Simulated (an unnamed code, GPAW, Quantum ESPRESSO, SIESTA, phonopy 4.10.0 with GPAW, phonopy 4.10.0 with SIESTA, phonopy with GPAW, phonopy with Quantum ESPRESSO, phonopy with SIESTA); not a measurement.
# Li3Os (Fm-3m): frozen phonons in the unit cell, part 2 of 2

Is this structure of Li3Os (Fm-3m) stable at the zone centre, and do the programs agree?

Quantum ESPRESSO 7.5; DFT LDA, scalar-relativistic, plane waves, JTH PAW pseudopotentials (first level; the others are named where they enter).

So far, highest optical zone-centre mode (no LO-TO term) (cm⁻¹): step 5 (from forces to phonons, Quantum ESPRESSO LDA (own cell)) 463.

The structure was built from a prototype and need not be the compound's stable phase.

## 7. Forces on displaced atoms, GPAW LDA (own cell)

Level of this step: DFT LDA, scalar-relativistic, plane waves, GPAW PAW setups (GPAW).

Contents of forces.py:

```python
import os
import numpy as np
from ase.io import read, write
from gpaw import GPAW, PW, FermiDirac
from glob import glob
from ase.parallel import parprint, world

def calculator(label):
    return GPAW(mode=PW(650), xc='LDA', kpts={'size': (12, 12, 12), 'gamma': True}, occupations=FermiDirac(0.1),
                convergence={'forces': 1e-4, 'density': 1e-7}, maxiter=200, txt=label + '.txt')

forces = []
for name in sorted(glob('POSCAR-*')):
    atoms = read(name, format='vasp')
    atoms.calc = calculator(name.replace('POSCAR', 'disp'))
    forces.append(atoms.get_forces())
    parprint(name, 'energy', round(atoms.get_potential_energy(), 6), 'eV  largest force', round(float(abs(forces[-1]).max()), 5), 'eV/A', flush=True)
if world.rank == 0:
    np.save('forces.npy', np.array(forces))
```

Contents of POSCAR:

```
Os Li
 1.0000000000000000
    -2.9409872999999989    0.0000000000000000    2.9409872999999975
     0.0000000000000000    2.9409872999999971    2.9409872999999975
    -2.9409872999999989    2.9409872999999971    0.0000000000000000
 Os  Li 
   1   3
Direct
 -0.0000000000000000  0.0000000000000000  0.0000000000000000
  0.5000000000000000  0.5000000000000000  0.5000000000000000
  0.7499999999999998  0.7500000000000001  0.7500000000000001
  0.2500000000000000  0.2500000000000000  0.2500000000000000
```

Contents of displace.py:

```python
import phonopy
from phonopy.interface.calculator import read_crystal_structure, write_supercells_with_displacements

cell, info = read_crystal_structure('POSCAR', interface_mode='vasp')
ph = phonopy.Phonopy(cell, supercell_matrix=[1, 1, 1], primitive_matrix='P')
ph.generate_displacements(distance=0.01)
write_supercells_with_displacements('vasp', ph.supercell, ph.supercells_with_displacements)
ph.save('phonopy_disp.yaml')
print(len(ph.supercells_with_displacements), 'displaced supercells of', len(ph.supercell), 'atoms')
```

Command:

```console
$ python displace.py
$ mpirun -n 4 gpaw python forces.py
```

Log:

```text
POSCAR-001 energy -15.847167 eV  largest force 0.0468 eV/A
POSCAR-002 energy -15.847356 eV  largest force 0.02053 eV/A
POSCAR-003 energy -15.847293 eV  largest force 0.02978 eV/A
```

Numbers from this step:

```
net force left over, by displaced cell : 0, 0, 0 eV/Å
```

The largest force components lie between 0.021 and 0.047 eV/Å. The forces are taken at 650 eV, well under the cutoff of the relaxation, so they carry a larger basis error.

## 8. From forces to phonons, GPAW LDA (own cell)

Contents of phonons.py:

```python
import numpy as np
import phonopy

ph = phonopy.load('phonopy_disp.yaml', produce_fc=False, is_nac=False)
f = np.load('forces.npy')
ph.forces = f - f.mean(axis=1, keepdims=True)
ph.produce_force_constants()
ph.symmetrize_force_constants()
ph.run_qpoints([[0, 0, 0]])
print('THz', np.round(ph.qpoints.frequencies[0], 3))
ph.set_irreps([0, 0, 0], degeneracy_tolerance=0.05)
ph.show_irreps()
```

Command:

```console
$ python phonons.py
```

Log:

```text
THz [-0.     0.     0.     8.291  8.291  8.291 12.24  12.24  12.24  13.739
 13.739 13.739]

-------------------------------
  Irreducible representations
-------------------------------
q-point: [0. 0. 0.]
Point group: m-3m
Point group at q-point: m-3m

Original rotation matrices:

     1         2         3         4         5         6
 --------  --------  --------  --------  --------  --------
  1  0  0  -1  0  0   1  1  1  -1 -1 -1   0  1  0   0 -1  0
  0  1  0   0 -1  0   0  0 -1   0  0  1   1  0  0  -1  0  0
  0  0  1   0  0 -1  -1  0  0   1  0  0  -1 -1 -1   1  1  1

     7         8         9        10        11        12
 --------  --------  --------  --------  --------  --------
  0  0 -1   0  0  1   0  0  1   0  0 -1  -1  0  0   1  0  0
  1  1  1  -1 -1 -1  -1 -1 -1   1  1  1   0 -1  0   0  1  0
  0 -1  0   0  1  0   1  0  0  -1  0  0   1  1  1  -1 -1 -1

    13        14        15        16        17        18
 --------  --------  --------  --------  --------  --------
 -1 -1 -1   1  1  1   0 -1  0   0  1  0   0  0  1   0  0 -1
  0  0  1   0  0 -1  -1  0  0   1  0  0   0  1  0   0 -1  0
  0  1  0   0 -1  0   0  0 -1   0  0  1  -1 -1 -1   1  1  1

    19        20        21        22        23        24
 --------  --------  --------  --------  --------  --------
 -1  0  0   1  0  0  -1 -1 -1   1  1  1   0 -1  0   0  1  0
  0  0 -1   0  0  1   1  0  0  -1  0  0   1  1  1  -1 -1 -1
  0 -1  0   0  1  0   0  0  1   0  0 -1  -1  0  0   1  0  0

    25        26        27        28        29        30
 --------  --------  --------  --------  --------  --------
  1  0  0  -1  0  0   1  1  1  -1 -1 -1   0  1  0   0 -1  0
 -1 -1 -1   1  1  1   0 -1  0   0  1  0   0  0  1   0  0 -1
  0  1  0   0 -1  0   0  0 -1   0  0  1   1  0  0  -1  0  0

    31        32        33        34        35        36
 --------  --------  --------  --------  --------  --------
  0  0 -1   0  0  1  -1 -1 -1   1  1  1   0 -1  0   0  1  0
[...]
37        38        39        40        41        42
 --------  --------  --------  --------  --------  --------
[...]
43        44        45        46        47        48
 --------  --------  --------  --------  --------  --------
[...]
Transformation matrix:

-0.500  0.000 -0.500
 0.000  0.500  0.500
 0.500  0.500  0.000

Rotation matrices after transformation matrix:

     E         i        C4        S4       C4^2       sgh
 --------  --------  --------  --------  --------  --------
[...]
C4        S4       C4^2       sgh       C2        sgd
 --------  --------  --------  --------  --------  --------
[...]
C4^2       sgh       C2        sgd       C3        S6
 --------  --------  --------  --------  --------  --------
[...]
C2        sgd       C3        S6        C4        S4
 --------  --------  --------  --------  --------  --------
[...]
C3        S6        C2        sgd       C3        S6
 --------  --------  --------  --------  --------  --------
[...]
C4        S4        C3        S6        C4        S4
 --------  --------  --------  --------  --------  --------
[...]
0  1  0   0 -1  0   0  0  1   0  0 -1   0  0  1   0  0 -1
  1  0  0  -1  0  0   1  0  0  -1  0  0   0 -1  0   0  1  0

    C3        S6        C2        sgd       C3        S6
 --------  --------  --------  --------  --------  --------
  0 -1  0   0  1  0  -1  0  0   1  0  0   0 -1  0   0  1  0
  0  0  1   0  0 -1   0  0  1   0  0 -1   0  0 -1   0  0  1
 -1  0  0   1  0  0   0  1  0   0 -1  0   1  0  0  -1  0  0

    C2        sgd       C3        S6        C4        S4
 --------  --------  --------  --------  --------  --------
 -1  0  0   1  0  0   0  1  0   0 -1  0   1  0  0  -1  0  0
  0  0 -1   0  0  1   0  0 -1   0  0  1   0  0 -1   0  0  1
  0 -1  0   0  1  0  -1  0  0   1  0  0   0  1  0   0 -1  0

Character table:

  1 (  -0.000): T1u
    ( 3,   0.0) ( 3, 180.0) ( 1,   0.0) ( 1, 180.0) ( 1, 180.0) ( 1,   0.0)
    ( 1,   0.0) ( 1, 180.0) ( 1, 180.0) ( 1,   0.0) ( 1, 180.0) ( 1,   0.0)
    ( 1, 180.0) ( 1,   0.0) ( 1, 180.0) ( 1,   0.0) ( 0,   0.0) ( 0,   0.0)
    ( 1, 180.0) ( 1,   0.0) ( 0,   0.0) ( 0,   0.0) ( 1,   0.0) ( 1, 180.0)
    ( 0,   0.0) ( 0,   0.0) ( 1, 180.0) ( 1,   0.0) ( 0,   0.0) ( 0,   0.0)
    ( 1,   0.0) ( 1, 180.0) ( 0,   0.0) ( 0,   0.0) ( 1,   0.0) ( 1, 180.0)
    ( 0,   0.0) ( 0,   0.0) ( 1, 180.0) ( 1,   0.0) ( 0,   0.0) ( 0,   0.0)
    ( 1, 180.0) ( 1,   0.0) ( 0,   0.0) ( 0,   0.0) ( 1,   0.0) ( 1, 180.0)

  4 (   8.291): T1u
    ( 3,   0.0) ( 3, 180.0) ( 1,   0.0) ( 1, 180.0) ( 1, 180.0) ( 1,   0.0)
    ( 1,   0.0) ( 1, 180.0) ( 1, 180.0) ( 1,   0.0) ( 1, 180.0) ( 1,   0.0)
    ( 1, 180.0) ( 1,   0.0) ( 1, 180.0) ( 1,   0.0) ( 0,   0.0) ( 0,   0.0)
    ( 1, 180.0) ( 1,   0.0) ( 0,   0.0) ( 0,   0.0) ( 1,   0.0) ( 1, 180.0)
    ( 0,   0.0) ( 0,   0.0) ( 1, 180.0) ( 1,   0.0) ( 0,   0.0) ( 0,   0.0)
    ( 1,   0.0) ( 1, 180.0) ( 0,   0.0) ( 0,   0.0) ( 1,   0.0) ( 1, 180.0)
    ( 0,   0.0) ( 0,   0.0) ( 1, 180.0) ( 1,   0.0) ( 0,   0.0) ( 0,   0.0)
    ( 1, 180.0) ( 1,   0.0) ( 0,   0.0) ( 0,   0.0) ( 1,   0.0) ( 1, 180.0)

  7 (  12.240): T2g
[...]
10 (  13.739): T1u
    ( 3,   0.0) ( 3, 180.0) ( 1,   0.0) ( 1, 180.0) ( 1, 180.0) ( 1,   0.0)
    ( 1,   0.0) ( 1, 180.0) ( 1, 180.0) ( 1,   0.0) ( 1, 180.0) ( 1,   0.0)
    ( 1, 180.0) ( 1,   0.0) ( 1, 180.0) ( 1,   0.0) ( 0,   0.0) ( 0,   0.0)
    ( 1, 180.0) ( 1,   0.0) ( 0,   0.0) ( 0,   0.0) ( 1,   0.0) ( 1, 180.0)
    ( 0,   0.0) ( 0,   0.0) ( 1, 180.0) ( 1,   0.0) ( 0,   0.0) ( 0,   0.0)
    ( 1,   0.0) ( 1, 180.0) ( 0,   0.0) ( 0,   0.0) ( 1,   0.0) ( 1, 180.0)
    ( 0,   0.0) ( 0,   0.0) ( 1, 180.0) ( 1,   0.0) ( 0,   0.0) ( 0,   0.0)
    ( 1, 180.0) ( 1,   0.0) ( 0,   0.0) ( 0,   0.0) ( 1,   0.0) ( 1, 180.0)
```

Numbers from this step:

```yaml
highest_optical_zone_centre_mode_no_lo_to_term: 458.3 cm⁻¹
lowest_optical_zone_centre_mode: 276.6 cm⁻¹
```

No LO-TO term; unit eigenvectors of the mass-weighted matrix. Modes at Γ, with each element's share of the kinetic energy:

```
mode  frequency (cm⁻¹)  symmetry  Os %  Li %
   1               0.0       T1u    90    10
   2               0.0       T1u    90    10
   3               0.0       T1u    90    10
   4             276.6       T1u     8    92
   5             276.6       T1u     8    92
   6             276.6       T1u     8    92
   7             408.3       T2g     0   100
   8             408.3       T2g     0   100
   9             408.3       T2g     0   100
  10             458.3       T1u     1    99
  11             458.3       T1u     1    99
  12             458.3       T1u     1    99
```

The highest optical mode goes from 463 cm⁻¹ in the first level to 458 cm⁻¹, in a cell 1.6 % larger, which alone would push it that way.

## 9. The two compared: Quantum ESPRESSO LDA JTH PAW 50 (own cell) and GPAW LDA 650 (own cell)

Both runs label their modes, so like is set beside like.

Numbers from this step:

```yaml
root_mean_square_difference: 3.14 cm⁻¹
largest_difference: 4.27 cm⁻¹
```

Optical modes, paired by symmetry label. Frequencies side by side, by row:

| q (reciprocal lattice) | mode | Quantum ESPRESSO LDA JTH PAW 50 (own cell) (cm⁻¹) | GPAW LDA 650 (own cell) (cm⁻¹) |
| --- | --- | --- | --- |
| 0 0 0 | 4 | 279.9 | 276.6 |
| 0 0 0 | 5 | 279.9 | 276.6 |
| 0 0 0 | 6 | 279.9 | 276.6 |
| 0 0 0 | 7 | 408.8 | 408.3 |
| 0 0 0 | 8 | 408.8 | 408.3 |
| 0 0 0 | 9 | 408.8 | 408.3 |
| 0 0 0 | 10 | 462.6 | 458.3 |
| 0 0 0 | 11 | 462.6 | 458.3 |
| 0 0 0 | 12 | 462.6 | 458.3 |

The largest difference on the solved modes is 4.3 cm⁻¹, 0.92 % of the first level's highest frequency, on a mode that goes from 463 to 458 cm⁻¹.

## 10. Forces on displaced atoms, SIESTA PBEsol DZP

Strictly confined atomic orbitals (DZP) keep the basis small; forces then carry an error of the basis and a ripple from the real-space grid.

This step: DFT PBEsol, numerical atomic orbitals (DZP), PseudoDojo norm-conserving pseudopotentials converted to PSML (SIESTA 5.4.2).

Contents of forces.py:

```python
import os
import numpy as np
from ase.io import read, write
from ase.units import Rydberg
from ase.calculators.siesta import Siesta
from ase.calculators.siesta.parameters import Species
from glob import glob

def calculator(label):
    return Siesta(label='siesta', directory=label, command='mpirun -n 4 siesta < PREFIX.fdf > PREFIX.out', xc='PBEsol', basis_set='DZP',
                  energy_shift=0.005 * Rydberg, mesh_cutoff=800 * Rydberg, spin='non-polarized', pseudo_path=os.path.abspath('pseudo'), symlink_pseudos=True,
                  species=[Species(symbol=e, basis_set='DZP', pseudopotential=e + '.psml') for e in ['Os', 'Li']],
                  fdf_arguments={'kgrid.MonkhorstPack': ['12 0 0 0.0', '0 12 0 0.0', '0 0 12 0.0'], 'SCF.DM.Tolerance': 1e-6, 'MaxSCFIterations': 200, 'SCF.MustConverge': True,
                                 'ElectronicTemperature': '0.1 eV', 'SCF.Mixer.Weight': 0.2, 'SCF.Mixer.History': 8, 'Diag.ParallelOverK': True, 'PAO.Polarization.NonPerturbative': True,
                                 'Grid.CellSampling': ['0.5 0.5 0.0', '0.5 0.0 0.5', '0.0 0.5 0.5']})

forces = []
for name in sorted(glob('POSCAR-*')):
    atoms = read(name, format='vasp')
    atoms.calc = calculator(name.replace('POSCAR', 'disp'))
    forces.append(atoms.get_forces())
    print(name, 'energy', round(atoms.get_potential_energy(), 6), 'eV  largest force', round(float(abs(forces[-1]).max()), 5), 'eV/A', flush=True)
np.save('forces.npy', np.array(forces))
```

Contents of POSCAR:

```
Os Li
 1.0000000000000000
    -2.9253015999999983    0.0000000000000000    2.9253015999999974
     0.0000000000000000    2.9253015999999961    2.9253015999999956
    -2.9253015999999983    2.9253015999999974    0.0000000000000000
 Os  Li 
   1   3
Direct
 -0.0000000000000000  0.0000000000000000 -0.0000000000000000
  0.5000000000000000  0.4999999999999999  0.5000000000000000
  0.7500000000000001  0.7500000000000001  0.7500000000000000
  0.2500000000000000  0.2500000000000000  0.2500000000000000
```

displace.py is that of step 7.

Command:

```console
$ python displace.py
$ python forces.py
```

Log:

```text
POSCAR-001 energy -3332.87651 eV  largest force 0.05122 eV/A
POSCAR-002 energy -3332.8767 eV  largest force 0.02419 eV/A
POSCAR-003 energy -3332.876652 eV  largest force 0.03184 eV/A
```

Numbers from this step:

- net force left over, by displaced cell: 3.70e-4, 1.10e-4, 1.40e-4 eV/Å

The largest force components lie between 0.024 and 0.051 eV/Å.

## 11. From forces to phonons, SIESTA PBEsol DZP

phonons.py is that of step 8.

Command:

```console
$ python phonons.py
```

Log:

```text
THz [-0.    -0.     0.     8.955  8.955  8.955 12.676 12.676 12.676 14.364
 14.364 14.364]

-------------------------------
  Irreducible representations
-------------------------------
q-point: [0. 0. 0.]
Point group: m-3m
Point group at q-point: m-3m

Original rotation matrices:

     1         2         3         4         5         6
 --------  --------  --------  --------  --------  --------
  1  0  0  -1  0  0   1  1  1  -1 -1 -1   0  1  0   0 -1  0
  0  1  0   0 -1  0   0  0 -1   0  0  1   1  0  0  -1  0  0
  0  0  1   0  0 -1  -1  0  0   1  0  0  -1 -1 -1   1  1  1

     7         8         9        10        11        12
 --------  --------  --------  --------  --------  --------
[...]
13        14        15        16        17        18
 --------  --------  --------  --------  --------  --------
[...]
37        38        39        40        41        42
[...]
43        44        45        46        47        48
[...]
Transformation matrix:

-0.500  0.000 -0.500
 0.000  0.500  0.500
 0.500  0.500  0.000
[...]
C4^2       sgh       C2        sgd       C3        S6
[...]
C2        sgd       C3        S6        C4        S4
[...]
C3        S6        C2        sgd       C3        S6
[...]
C4        S4        C3        S6        C4        S4
[...]
C3        S6        C2        sgd       C3        S6
 --------  --------  --------  --------  --------  --------
[...]
C2        sgd       C3        S6        C4        S4
 --------  --------  --------  --------  --------  --------
[...]
0  0 -1   0  0  1   0  0 -1   0  0  1   0  0 -1   0  0  1
  0 -1  0   0  1  0  -1  0  0   1  0  0   0  1  0   0 -1  0

Character table:

  1 (  -0.000): T1u
    ( 3,   0.0) ( 3, 180.0) ( 1,   0.0) ( 1, 180.0) ( 1, 180.0) ( 1,   0.0)
    ( 1,   0.0) ( 1, 180.0) ( 1, 180.0) ( 1,   0.0) ( 1, 180.0) ( 1,   0.0)
    ( 1, 180.0) ( 1,   0.0) ( 1, 180.0) ( 1,   0.0) ( 0,   0.0) ( 0,   0.0)
[...]
4 (   8.955): T1u
[...]
7 (  12.676): T2g
[...]
10 (  14.364): T1u
[...]
( 0,   0.0) ( 0,   0.0) ( 1, 180.0) ( 1,   0.0) ( 0,   0.0) ( 0,   0.0)
    ( 1, 180.0) ( 1,   0.0) ( 0,   0.0) ( 0,   0.0) ( 1,   0.0) ( 1, 180.0)
```

Numbers from this step:

```
highest optical zone-centre mode (no LO-TO term) : 479.1 cm⁻¹
lowest optical zone-centre mode                  : 298.7 cm⁻¹
```

No LO-TO term; unit eigenvectors of the mass-weighted matrix. The modes at Γ (shares of kinetic energy by element, %):

| mode | frequency (cm⁻¹) | symmetry | Os % | Li % |
| --- | --- | --- | --- | --- |
| 1 | 0.0 | T1u | 90 | 10 |
| 2 | 0.0 | T1u | 90 | 10 |
| 3 | 0.0 | T1u | 90 | 10 |
| 4 | 298.7 | T1u | 9 | 91 |
| 5 | 298.7 | T1u | 9 | 91 |
| 6 | 298.7 | T1u | 9 | 91 |
| 7 | 422.8 | T2g | 0 | 100 |
| 8 | 422.8 | T2g | 0 | 100 |
| 9 | 422.8 | T2g | 0 | 100 |
| 10 | 479.1 | T1u | 1 | 99 |
| 11 | 479.1 | T1u | 1 | 99 |
| 12 | 479.1 | T1u | 1 | 99 |

The highest optical mode goes from 463 cm⁻¹ in the first level to 479 cm⁻¹ in the same cell, which was relaxed with LDA and not with PBEsol.

## 12. The two compared: Quantum ESPRESSO LDA JTH PAW 50 (own cell) and SIESTA PBEsol DZP

Numbers from this step:

```yaml
root_mean_square_difference: 16.59 cm⁻¹
largest_difference: 18.82 cm⁻¹
```

Optical modes, paired by symmetry label. Frequencies side by side, by row:

```csv
q (reciprocal lattice),mode,Quantum ESPRESSO LDA JTH PAW 50 (own cell) (cm⁻¹),SIESTA PBEsol DZP (cm⁻¹)
0 0 0,4,279.9,298.7
0 0 0,5,279.9,298.7
0 0 0,6,279.9,298.7
0 0 0,7,408.8,422.8
0 0 0,8,408.8,422.8
0 0 0,9,408.8,422.8
0 0 0,10,462.6,479.1
0 0 0,11,462.6,479.1
0 0 0,12,462.6,479.1
```

The largest difference on the solved modes is 18.8 cm⁻¹, 4.1 % of the first level's highest frequency, on a mode that goes from 280 to 299 cm⁻¹.

## 13. The ladder

Results are set side by side.

Optical modes at the zone centre, no LO-TO term. Levels:

```
                                     level  volume (Å³/atom)  highest (cm⁻¹)  median (cm⁻¹)  lowest optical (cm⁻¹)  imaginary modes
Quantum ESPRESSO LDA JTH PAW 50 (own cell)             12.52           462.6          408.8                  279.9                0
                   GPAW LDA 650 (own cell)             12.72           458.3          408.3                  276.6                0
                         SIESTA PBEsol DZP             12.52           479.1          422.8                  298.7                0
```

The highest mode spans 458.3 to 479.1 cm⁻¹ over the rows.

## 14. Summary of results

- space group after relaxation: Fm-3m
- highest and lowest optical mode, Quantum ESPRESSO LDA JTH PAW 50 (own cell): 463 and 280 cm⁻¹
- highest and lowest optical mode, GPAW LDA 650 (own cell): 458 and 277 cm⁻¹
- highest and lowest optical mode, SIESTA PBEsol DZP: 479 and 299 cm⁻¹
- highest optical zone-centre mode (no LO-TO term) (first level): 462.6 cm⁻¹

**Reading.** With Quantum ESPRESSO LDA the optical modes of Li3Os at the zone centre run from 280 to 463 cm⁻¹, so it is stable at Γ. In the first level's cell, SIESTA PBEsol DZP misses Quantum ESPRESSO LDA JTH PAW 50 by 3.6 % of its highest frequency (root mean square). Each in its own relaxed cell, GPAW LDA 650 misses Quantum ESPRESSO LDA JTH PAW 50 by 0.68 % of its highest frequency (root mean square). GPAW LDA 650 (own cell) and SIESTA PBEsol DZP stand 4.2 % apart by the same measure. No row of the table has an imaginary mode at the zone centre; other wavevectors were not solved. These are harmonic frequencies at zero temperature: anharmonic shifts and linewidths and thermal expansion are left out. Spin-orbit coupling is left out, which can matter for the heavy elements here. In a metal the frequencies hang on the k mesh and the smearing, most of all near Kohn anomalies. The runs are without spin polarisation, although the cell has an odd electron count or an open d or f shell, so a magnetic state was not tested. The unnamed code's run uses PAW files made for PBE under another functional. The structure is a hypothetical one, built on a prototype. The electrons are smeared by 0.1 eV in the forces, which acts like an electron temperature; in a metal or semimetal, modes can move by several per cent with it and with the k mesh.

[Host names and launcher messages were left out of these logs when they were recorded.]

[Logs are printed without paths, hosts, clocks, repeated set-up lines and the standing remarks that a program may print on its own settings, such as how far it seeks lower states.]

[Hosts, paths, dates, database ids (printed as entryN), source tags and the programs' standing remarks are cut or masked in the printed files.]
